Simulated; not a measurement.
# What other settings do to the phonons of BeH2 (model cell, started as rutile), part 2 of 2

Which inputs matter for the phonons of BeH2 (model cell, started as rutile), and which break the run?

DFT PBEsol, scalar-relativistic, plane waves, PAW.

So far. Step 2 (Zone-centre response): Before it was imposed, the acoustic sum rule was missed by 6.3e-5 eV/Å² and the charge sum rule by 0.0024 e. Small misses are needed for a sound result but don't prove that mesh and cutoff are converged. The lowest optical mode is real, 245 cm⁻¹.

The structure was built from a prototype and need not be the compound's stable phase.

## (3) Response at finite wavevector

Stability and thermal properties need the whole zone. Linear response on a 2×2×4 q mesh gives force constants as far as a supercell of that size would, and the tensors from the zone-centre run are typed in so that the long-range dipole term is interpolated apart.

Input file input.yaml:

```yaml
crystal:
  lattice:
    - [3.8085336284, 0.0, 0.0]
    - [0.0, 3.8085336284, 0.0]
    - [0.0, 0.0, 2.3022577686]
  atoms:
    - { symbol: Be, position: [0.0, 0.0, 0.0] }
    - { symbol: Be, position: [0.5, 0.5, 0.5] }
    - { symbol: H, position: [0.3028526151, 0.3028526151, 0.0] }
    - { symbol: H, position: [0.6971473849, 0.6971473849, 0.0] }
    - { symbol: H, position: [0.8028526151, 0.1971473849, 0.5] }
    - { symbol: H, position: [0.1971473849, 0.8028526151, 0.5] }
kpoints:
  mp_grid: { grid: [6, 6, 8] }
hamiltonian:
  xc: pbesol
scf:
  occupations: { method: fixed }
output:
  eigenvalues: true
phonons:
  method: dfpt
  qmesh: [2, 2, 4]
  temperatures: { t_max: 1000, t_step: 50 }
  qpath:
    path:
      - [[0.0, 0.0, 0.0], [0.0, 0.5, 0.0], [0.5, 0.5, 0.0], [0.0, 0.0, 0.0], [0.0, 0.0, 0.5], [0.0, 0.5, 0.5], [0.5, 0.5, 0.5], [0.0, 0.0, 0.5]]
      - [[0.0, 0.5, 0.0], [0.0, 0.5, 0.5]]
      - [[0.5, 0.5, 0.0], [0.5, 0.5, 0.5]]
    npoints: 10
  non_analytic_term:
    high_frequency_dielectric_tensor: [[6.4863, 0.0, 0.0], [0.0, 6.4863, 0.0], [0.0, 0.0, 6.3767]]
    born_effective_charges:
      - { species: Be, tensor: [[1.9575, 0.5636, 0.0], [0.5636, 1.9575, 0.0], [0.0, 0.0, 2.0492]] }
      - { species: Be, tensor: [[1.9575, -0.5636, 0.0], [-0.5636, 1.9575, 0.0], [0.0, 0.0, 2.0492]] }
      - { species: H, tensor: [[-0.9788, -0.4835, 0.0], [-0.4835, -0.9788, 0.0], [0.0, 0.0, -1.0246]] }
      - { species: H, tensor: [[-0.9788, -0.4835, 0.0], [-0.4835, -0.9788, 0.0], [0.0, 0.0, -1.0246]] }
      - { species: H, tensor: [[-0.9788, 0.4835, 0.0], [0.4835, -0.9788, 0.0], [0.0, 0.0, -1.0246]] }
      - { species: H, tensor: [[-0.9788, 0.4835, 0.0], [0.4835, -0.9788, 0.0], [0.0, 0.0, -1.0246]] }
    source: "zone-centre run at this cell"
```

Command:

```sh
$ dft run input.yaml --threads 8 --pin off --max-ram 14336MiB --backend cpu --events-out ev --progress --plain --runs-dir out
```

Numbers of over 12 decimals in the logs are rounded to 6 here.

The program printed:

```text
Warning: phonons: the dynamical matrix that this run interpolates holds no multipole term above the dipole-dipole one, and a site of this crystal is no centre of inversion, so its interpolated transverse optical and acoustic branches and sound speeds can stay off near Gamma, and the density of states and the thermodynamics with them. What a run solves at a wave vector of phonons.qpoints, Gamma apart, where the deck admits one, is free of this, and under fd what a larger phonons.supercell samples
[...]
Crystal: 6 atoms, lattice volume = 33.394 Å³
Basis set: ecut = 420 eV, 655 PW (Γ), exchange–correlation on 60×60×32 points (8 copies of the dense FFT grid, shifted against one another)
Bands: 10, of which v1, the nominal top of the filled ones, is band 4 counted from 1 (3 counted from 0)
Symmetry: 16 space group operations
k-points: 50 of 288
[...]
SCF iter   1: F=—  HF=-242.888044 eV  |F-HF|=—  |Δ(HF+E_count)|=         —  Δρ=5.55e-3  dr2=6.28e-3  ethr=1.77e-3  ⟨swp⟩=4.8  Hψ=3103  notcnv=0  defer=150
[...]
SCF iter   6: F=-242.886970 eV  HF=-242.886970 eV  |F-HF|=6.54e-12  |Δ(HF+E_count)|=  7.31e-11  Δρ=1.71e-7  dr2=4.23e-12  ethr=1.00e-12  ⟨swp⟩=7.4  Hψ=2670  notcnv=0
SCF 1 converged in 6 iterations: F = -242.886970 eV  dr2 = 4.23e-12
[...]
NSCF: frozen V_eff on 50 k-points
[...]
DFPT response loops at q = (0, 0, 0) (fractional): preconditioner auto → none (the input reference at scf.mixing.eps_inf says where Resta's filter doesn't serve); β = 0.50; Broyden in place of MSR1
[...]
SCF converged after 6 iterations
Free energy (F): -242.886970 eV
[...]
Internal energy: -242.886970 eV  (E = F + TS)
E sigma→0 (E₀):  -242.886970 eV
Fermi energy:    2.721694 eV
[...]
--- Band table (eV; the first three rows and the last of 50) ---
[...]
--- Phonons (Γ-DFPT): 4 representative perturbations + reference (Σ response iterations 14) ---
  ASR residual: 6.553e-5 → 0.000e0 eV/Å²; symmetrization residual: 8.826e-8 eV/Å²
  ASR residual per site (eV/Å²): 1.96e-5 1.96e-5 6.55e-5 6.55e-5 6.55e-5 6.55e-5
[...]
--- Phonons (arbitrary-q DFPT): 9 irreducible q on the 2×2×4 mesh ---
  q = [0.0000, 0.0000, 0.0000] (star 1, of the zone-centre solve; hermiticity 2.68e-8, symmetrization 7.27e-15): -0.00 -0.00 -0.00 244.90 396.04 396.04 427.13 685.59 685.59 911.89 970.94 1180.44 1180.44 1248.95 1276.18 1276.18 1573.01 1743.07
  q = [0.0000, 0.0000, 0.2500] (star 2, 4 solved perturbations in 528 linear systems a pass and spin channel, the states on 160 of 288 k-point pairs; hermiticity 1.21e-8, symmetrization 7.66e-15): 181.22 181.22 359.10 359.10 483.48 493.79 514.17 710.23 710.23 851.18 1236.13 1236.13 1267.27 1267.27 1327.82 1456.71 1552.53 1698.65
[...]
q = [0.0000, -0.5000, 0.0000] (star 2, 6 solved perturbations on 100 of 288 k-point pairs; hermiticity 1.20e-8, symmetrization 2.45e-15): 240.43 240.43 318.72 318.72 429.21 429.21 629.77 629.77 852.06 852.06 1081.36 1081.36 1200.33 1200.33 1407.50 1407.50 1686.40 1686.40
[...]
sum rule: each row above includes the acoustic sum rule's correction from the zone centre's row sums; it moved no ω² by more than (4.57 cm⁻¹)²
  mesh force constants: q→R imaginary residual 6.38e-18; ASR residual 6.553e-5 → 0.000e0 eV/Å²; symmetrization residual 3.997e-15 eV/Å²
  interpolated dispersion: 94 rows × 18 modes
  density of states and harmonic sums: on the 16×16×28 q-mesh, interpolated from the force constants of a 2×2×4 supercell (with the dipole–dipole term of supplied tensors)
  largest difference from the sums on the solved wave vectors: F 2.08e-2 eV, S 3.80e-5 and C_V 1.53e-5 eV/K
  zero-point energy: 0.996219 eV/cell   skipped modes (ω ≤ 0): 3   left out of the sums: 2.33e-5 of the cell's modes: C_V's classical limit lies that fraction below 3 k_B per atom; for a crystal, a wire or a layer, F and S can be off by more, and a phonons.interpolated_qmesh denser along its periods is the remedy for the sampling
```

Elapsed: 16 s, on 8 threads of Arm Neoverse V1, shared host; peak memory 0.47 GiB; 1.8 min of CPU time.

This step gave:

| Quantity | Value |
| --- | --- |
| sum-rule residual before enforcement | 6.55e-5 eV/Å² |
| lowest frequency on the path | 0 cm⁻¹ |
| highest frequency on the path or at a solved wavevector | 1743 cm⁻¹ |
| mean frequency | 892.8 cm⁻¹ |
| Debye temperature (second moment) | 1880 K |
| logarithmic mean frequency | 739.2 cm⁻¹ |
| lowest mode on the q mesh (acoustic modes at Γ apart) | 181.2 cm⁻¹ |
| zero-point energy per atom | 166.0 meV |
| heat capacity at 300 K | 9.42 J/(mol atoms K) |
| vibrational entropy at 300 K | 6.479 J/(mol atoms K) |

Frequencies (cm⁻¹) solved at each irreducible wavevector; negative means imaginary. Frequencies by wavevector, by row:

| q in reciprocal lattice units | star | mode 1 | mode 2 | mode 3 | mode 4 | mode 16 | mode 17 | mode 18 |
| --- | --- | --- | --- | --- | --- | --- | --- | --- |
| 0 0 0 | 1 | 0 | 0 | 0 | 244.9 | 1276 | 1573 | 1743 |
| 0 0 0.25 | 2 | 181.2 | 181.2 | 359.1 | 359.1 | 1457 | 1552 | 1699 |
| 0 0 -0.5 | 1 | 230.1 | 230.1 | 266.9 | 266.9 | 1407 | 1611 | 1611 |
| 0 -0.5 0 | 2 | 240.4 | 240.4 | 318.7 | 318.7 | 1408 | 1686 | 1686 |
| 0 -0.5 0.25 | 4 | 215.9 | 215.9 | 360.2 | 360.2 | 1434 | 1632 | 1632 |
| 0 -0.5 -0.5 | 2 | 211.8 | 211.8 | 281.6 | 281.6 | 1494 | 1580 | 1580 |
| -0.5 -0.5 0 | 1 | 232.5 | 232.5 | 233.7 | 233.7 | 1272 | 1703 | 1703 |
| -0.5 -0.5 0.25 | 2 | 247.3 | 247.3 | 403.2 | 403.2 | 1303 | 1670 | 1670 |
| -0.5 -0.5 -0.5 | 1 | 279.6 | 279.6 | 285.5 | 285.5 | 1359 | 1642 | 1642 |

Symmetry leaves 9 wavevectors to solve. The lowest mode among them, the acoustic zeros apart, lies at q = (0, 0, 0.25) and is real, 181 cm⁻¹.

## (4) Test: three SCF iterations

The change under test: three SCF iterations. The ground state may not be reached. Against the base run the input also has no typed dielectric and Born tensors and no q mesh.

input.yaml, the sections that differ from step 3:

```yaml
scf:
  occupations: { method: fixed }
  max_iter: 3
phonons:
  method: dfpt
# crystal, kpoints, hamiltonian, output: as in step 3
```

The program printed:

```text
zone centre: on kpoints.mp_grid the ground state, and the responses unless they are solved on pairs of k-points, stand on 100 of the mesh's 288 k-points, reduced under 2 symmetry operations, with k and −k counted as one. Each operation leaves every solved displacement unchanged or reverses it
Engine: dft, aarch64-unknown-linux-gnu
Pseudopotentials: kind: paw
Pseudopotential: Be, paw, valence charge 2, recommended cutoff 420 eV (normal), Be.paw
Pseudopotential: H, paw, valence charge 1, recommended cutoff 420 eV (normal), H.paw
Functional definition: PBEsol
  exchange = pbesol_x
  correlation = pbesol_c
Crystal: 6 atoms, lattice volume = 33.394 Å³
Basis set: ecut = 420 eV, 655 PW (Γ), exchange–correlation on 60×60×32 points (8 copies of the dense FFT grid, shifted against one another)
Bands: 10, of which v1, the nominal top of the filled ones, is band 4 counted from 1 (3 counted from 0)
Symmetry: 16 space group operations
k-points: 100 of 288 (irreducible under 2 space group operations, time reversal used)
Non-local potential: Be, projectors of the file, l = 0: 2, l = 1: 2, l = 2: 1
Non-local potential: H, projectors of the file, l = 0: 2, l = 1: 1
PAW form: soft (Blöchl's): semilocal exchange-correlation on the pseudo side does not see the compensation charge
PAW frozen core: Be, regenerated for the run's functional, and the local potential with it (the file was generated under x = pbe(κ = 0.804, μ = 0.219515), c = pbe(β = 0.066725))
PAW one-centre angular grid: Be, 110 points (default); XC on 64 Gauss nodes
PAW one-centre angular grid: H, 110 points (default); XC on 64 Gauss nodes
Initial density: superposition of atomic densities (neutral atoms: chi_scale 0, normalization atom), corrected by the library's trained network
Initial wavefunctions: pseudopotential atomic-orbital guess
Functional: x = pbesol(κ = 0.804, μ = 0.123457), c = pbesol(β = 0.046)
SCF iter   1: F=—  HF=-242.888043 eV  |F-HF|=—  |Δ(HF+E_count)|=         —  Δρ=5.55e-3  dr2=6.27e-3  ethr=1.77e-3  ⟨swp⟩=6.2  Hψ=12117  notcnv=0
preconditioner: auto → none  [insulator: Δε(μ)=3.314 eV  Ē_g=12.773 eV  n_scr=4 (ndim 8)  ℏωp=18.2 eV  f_vac=0.000  ε∞_Penn≈3.0]
SCF iter   2: F=—  HF=-242.887063 eV  |F-HF|=—  |Δ(HF+E_count)|=   9.79e-4  Δρ=2.24e-3  dr2=1.06e-3  ethr=7.84e-5  ⟨swp⟩=3.2  Hψ=5267  notcnv=0
SCF iter   3: F=—  HF=-242.886967 eV  |F-HF|=—  |Δ(HF+E_count)|=   9.65e-5  Δρ=1.29e-4  dr2=3.52e-6  ethr=1.32e-5  ⟨swp⟩=3.0  Hψ=4896  notcnv=0
Error: did not converge after 3 iterations: dr2 = 3.52e-6 (threshold 1.00e-10), under the density mixer `msr1`, which `scf.mixing.algorithm: auto` chose by the deck's other keys (type `scf.mixing.algorithm: msr1` to keep it); at k-index 10, counted from 0 in this SCF's own list of k-points, the highest band that the last eigensolve's fill by count filled, 1.600149 eV, and the lowest that it left empty, 6.063905 eV, l [...]
```

Wall time 0.41 s (8 threads); peak memory 0.32 GiB.

The run stopped without converging, so none of its numbers is a property of the system.

The program's message: “did not converge after 3 iterations: dr2 = 3.52e-6 (threshold 1.00e-10), under the density mixer `msr1`, which `scf.mixing.algorithm: auto` chose by the deck's other keys (type `scf.mixing.algorithm: …”

The fault put into the input: too few SCF iterations.

## (5) Test: SCF threshold 1e-07 eV

The change under test: SCF threshold 1e-07 eV. Left out, the threshold of a response run is 1e-10 eV or tighter, since second derivatives need a tighter ground state than energies do; the typed value is looser. Against the base run the input also has a 2×2×2 q mesh and its own field response in place of the typed tensors.

input.yaml, the sections that differ from step 4:

```yaml
scf:
  occupations: { method: fixed }
  convergence: { dr2_threshold: 1.0e-07 }
phonons:
  method: dfpt
  dielectric: true
  rigid_motions: translations
  qmesh: [2, 2, 2]
  temperatures: { t_max: 1000, t_step: 50 }
  qpath:
    path:
      - [[0.0, 0.0, 0.0], [0.0, 0.5, 0.0], [0.5, 0.5, 0.0], [0.0, 0.0, 0.0], [0.0, 0.0, 0.5], [0.0, 0.5, 0.5], [0.5, 0.5, 0.5], [0.0, 0.0, 0.5]]
      - [[0.0, 0.5, 0.0], [0.0, 0.5, 0.5]]
      - [[0.5, 0.5, 0.0], [0.5, 0.5, 0.5]]
    npoints: 10
# crystal, kpoints, hamiltonian, output: as in step 4
```

The program printed:

```text
[...]
Crystal: 6 atoms, lattice volume = 33.394 Å³
Basis set: ecut = 420 eV, 655 PW (Γ), exchange–correlation on 60×60×32 points (8 copies of the dense FFT grid, shifted against one another)
Bands: 10, of which v1, the nominal top of the filled ones, is band 4 counted from 1 (3 counted from 0)
Symmetry: 16 space group operations
k-points: 148 of 288 (irreducible under 1 space group operation, time reversal used)
[...]
SCF iter   1: F=—  HF=-242.888047 eV  |F-HF|=—  |Δ(HF+E_count)|=         —  Δρ=5.55e-3  dr2=6.28e-3  ethr=1.77e-3  ⟨swp⟩=5.0  Hψ=9204  notcnv=0  defer=463
[...]
SCF iter   6: F=-242.886970 eV  HF=-242.886970 eV  |F-HF|=6.22e-12  |Δ(HF+E_count)|=  4.76e-11  Δρ=1.64e-7  dr2=3.90e-12  ethr=6.66e-12  ⟨swp⟩=7.6  Hψ=8464  notcnv=0
SCF 1 converged in 6 iterations: F = -242.886970 eV  dr2 = 3.90e-12
[...]
Bands: 5, of which v1, the nominal top of the filled ones, is band 4 counted from 1 (3 counted from 0)
k-points: 70 of 896
[...]
Eigensolver: Dense (70 Hₖ)
SCF iter   1: F=—  HF=-242.889160 eV  |F-HF|=—  |Δ(HF+E_count)|=         —  Δρ=3.82e-4  dr2=7.30e-6  ethr=1.00e-1
[...]
SCF iter   3: F=-242.889170 eV  HF=-242.889170 eV  |F-HF|=2.88e-9  |Δ(HF+E_count)|=   2.81e-6  Δρ=5.73e-6  dr2=3.05e-9  ethr=2.26e-8
SCF 1 converged in 3 iterations: F = -242.889170 eV  dr2 = 3.05e-9
[...]
SCF converged after 6 iterations
Free energy (F): -242.886970 eV
[...]
Internal energy: -242.886970 eV  (E = F + TS)
E sigma→0 (E₀):  -242.886970 eV
Fermi energy:    2.721694 eV
[...]
--- Band table (eV; the first three rows and the last of 148) ---
[...]
ASR residual: 6.336e-5 → 0.000e0 eV/Å²; symmetrization residual: 1.871e-8 eV/Å²
  ASR residual per site (eV/Å²): 1.97e-5 1.97e-5 6.34e-5 6.34e-5 6.34e-5 6.34e-5
[...]
ε∞ (high-frequency dielectric tensor):
        6.489754     0.000000     0.000000
        0.000000     6.489754     0.000000
        0.000000     0.000000     6.367596
  ε⁰ (static dielectric tensor: ions relaxed, cell fixed):
       27.944881     0.000000    -0.000000
        0.000000    27.944881     0.000000
       -0.000000     0.000000    14.327780
  ε⁰ − ε∞ (ionic part):
       21.455128     0.000000    -0.000000
        0.000000    21.455128     0.000000
       -0.000000     0.000000     7.960183
[...]
Born effective charges Z* (e; rows j = field, columns β = displacement):
    site 0:
         1.95770    0.56420    0.00000
         0.56420    1.95770    0.00000
         0.00000    0.00000    2.04820
    site 1:
         1.95770   -0.56420    0.00000
        -0.56420    1.95770    0.00000
         0.00000    0.00000    2.04820
    site 2:
        -0.97885   -0.48344    0.00000
        -0.48344   -0.97885    0.00000
         0.00000    0.00000   -1.02410
    site 3:
        -0.97885   -0.48344    0.00000
        -0.48344   -0.97885    0.00000
         0.00000    0.00000   -1.02410
    site 4:
        -0.97885    0.48344    0.00000
         0.48344   -0.97885    0.00000
         0.00000    0.00000   -1.02410
    site 5:
        -0.97885    0.48344    0.00000
         0.48344   -0.97885    0.00000
         0.00000    0.00000   -1.02410
  Z* charge neutrality: 1.034e-3 e pre-enforcement
  solved inside a basis spanned on kpoints, on 8×8×14 k-points, its susceptibility summed on 10×10×16: ε∞ is read to err by 1.9e-2, Z* by 1.8e-2 e (field_mesh: kpoints solves on kpoints); Z* is corrected for what the basis lacks
  optical modes at Γ without the LO–TO term, one row a degenerate level:
      ω (cm⁻¹)  modes    IR ((D/Å)²/amu)
        244.90      1             0.0000
        396.04      2            75.5814
        427.13      1             0.0000
        685.59      2            50.3984
        911.89      1             0.0000
        970.94      1           117.4952
       1180.44      2             0.0000
       1248.95      1             0.0000
       1276.18      2           134.7566
       1573.01      1             0.0000
       1743.07      1             0.0000
  optical modes at Γ + LO–TO along q̂ = [1.0000, 0.0000, 0.0000]:
      ω (cm⁻¹)  modes    IR ((D/Å)²/amu)
        244.90      1             0.0000
        396.04      1            37.7907
[...]
optical modes at Γ + LO–TO along q̂ = [0.0000, 1.0000, 0.0000]:
      ω (cm⁻¹)  modes    IR ((D/Å)²/amu)
[...]
1743.07      1             0.0000
  optical modes at Γ + LO–TO along q̂ = [0.0000, 0.0000, 1.0000]:
      ω (cm⁻¹)  modes    IR ((D/Å)²/amu)
        244.90      1             0.0000
        396.04      2            75.5814
        427.13      1             0.0000
        685.59      2            50.3984
        911.89      1             0.0000
       1180.44      2             0.0000
       1248.95      1             0.0000
       1276.18      2           134.7566
       1456.45      1           117.4952
       1573.01      1             0.0000
       1743.07      1             0.0000
--- Phonons (arbitrary-q DFPT): 6 irreducible q on the 2×2×2 mesh ---
[...]
interpolated dispersion: 94 rows × 18 modes
[...]
```

It took 15 s on 8 threads; peak memory 0.49 GiB.

Numbers from this step:

- sum-rule residual before enforcement: 6.34e-5 eV/Å²
- miss of the charge sum rule: 0.001034 e
- estimated error of the dielectric tensor: 0.01935
- estimated error of the Born charges: 0.01796 e
- mean high-frequency dielectric constant: 6.449
- mean static dielectric constant: 23.41
- lowest mode on the q mesh (acoustic modes at Γ apart): 211.8 cm⁻¹
- highest frequency at a solved wavevector (no LO-TO term at Γ): 1743 cm⁻¹

Frequencies (cm⁻¹) solved at each irreducible wavevector; negative means imaginary. Frequencies by wavevector, by row:

```csv
q in reciprocal lattice units,star,mode 1,mode 2,mode 3,mode 4,mode 16,mode 17,mode 18
0 0 0,1,0,0,0,244.9,1276,1573,1743
0 0 -0.5,1,230.1,230.1,266.9,266.9,1407,1611,1611
0 -0.5 0,2,240.4,240.4,318.7,318.7,1408,1686,1686
0 -0.5 -0.5,2,211.8,211.8,281.6,281.6,1494,1580,1580
-0.5 -0.5 0,1,232.5,232.5,233.7,233.7,1272,1703,1703
-0.5 -0.5 -0.5,1,279.6,279.6,285.5,285.5,1359,1642,1642
```

Without the LO-TO term. Patterns of degenerate modes are one choice out of their space. The modes at Γ (shares of kinetic energy by element, %):

| mode | frequency (cm⁻¹) | symmetry | Be % | H % |
| --- | --- | --- | --- | --- |
| 1 | 0.0 | acoustic | 82 | 18 |
| 2 | 0.0 | acoustic | 82 | 18 |
| 3 | 0.0 | acoustic | 82 | 18 |
| 4 | 244.9 | B1u | 98 | 2 |
| 5 | 396.0 | Eu | 79 | 21 |
| 6 | 396.0 | Eu | 79 | 21 |
| 7 | 427.1 | B1g | 0 | 100 |
| 8 | 685.6 | Eu | 31 | 69 |
| 9 | 685.6 | Eu | 31 | 69 |
| 10 | 911.9 | A2g | 0 | 100 |
| 11 | 970.9 | A2u | 18 | 82 |
| 12 | 1180.4 | Eg | 0 | 100 |
| 13 | 1180.4 | Eg | 0 | 100 |
| 14 | 1249.0 | B1u | 2 | 98 |
| 15 | 1276.2 | Eu | 8 | 92 |
| 16 | 1276.2 | Eu | 8 | 92 |
| 17 | 1573.0 | A1g | 0 | 100 |
| 18 | 1743.1 | B2g | 0 | 100 |

With SCF threshold 1e-07 eV the modes at Γ move by less than 0.1 cm⁻¹. The program converged the ground state far past the typed threshold, as a response run does, so the frequencies hardly move; the sum-rule residuals can still show it.

The log warns of the k mesh: “the force constants stand on the 6×6×8 k-mesh, whose period is 11.04 times the interband length at k = (-0.5000, -0.5000, -0.5000), direct gap 4.865 eV, under 14: take them and everything formed from them as unconverged”.

## (6) Summary of results

| Property | Result |
| --- | --- |
| highest optical mode at the zone centre (no LO-TO term), base | 1743 cm⁻¹ |
| lowest optical zone-centre mode, base | 245 cm⁻¹ |
| highest optical mode at the zone centre (no LO-TO term), SCF threshold 1e-07 eV | 1743 cm⁻¹ |
| lowest optical zone-centre mode, SCF threshold 1e-07 eV | 245 cm⁻¹ |

In words: With three SCF iterations the run did not converge: too few SCF iterations. With SCF threshold 1e-07 eV the modes at Γ move by less than 0.1 cm⁻¹. The program converged the ground state far past the typed threshold, as a response run does, so the frequencies hardly move; the sum-rule residuals can still show it. With the field response the log warns that the k mesh is coarse for the force constants too, so the frequencies may not be converged. The q mesh stands for a supercell only 7.6 Å across, so branches between the solved wavevectors are rough. The program warns that the interpolation holds no quadrupole term, so branches close to Γ can be off in this crystal. The starting cell was built on a prototype and not taken from a measurement, so the phase need not exist. These are harmonic frequencies at zero temperature: anharmonic shifts, linewidths and thermal expansion are left out.

[Logs are printed without paths, hosts, clocks, repeated set-up lines and the standing remarks that a program may print on its own settings, such as how far it seeks lower states.]

[Hosts, paths, dates, database ids (printed as entryN), source tags and the programs' standing remarks are cut or masked in the printed files.]
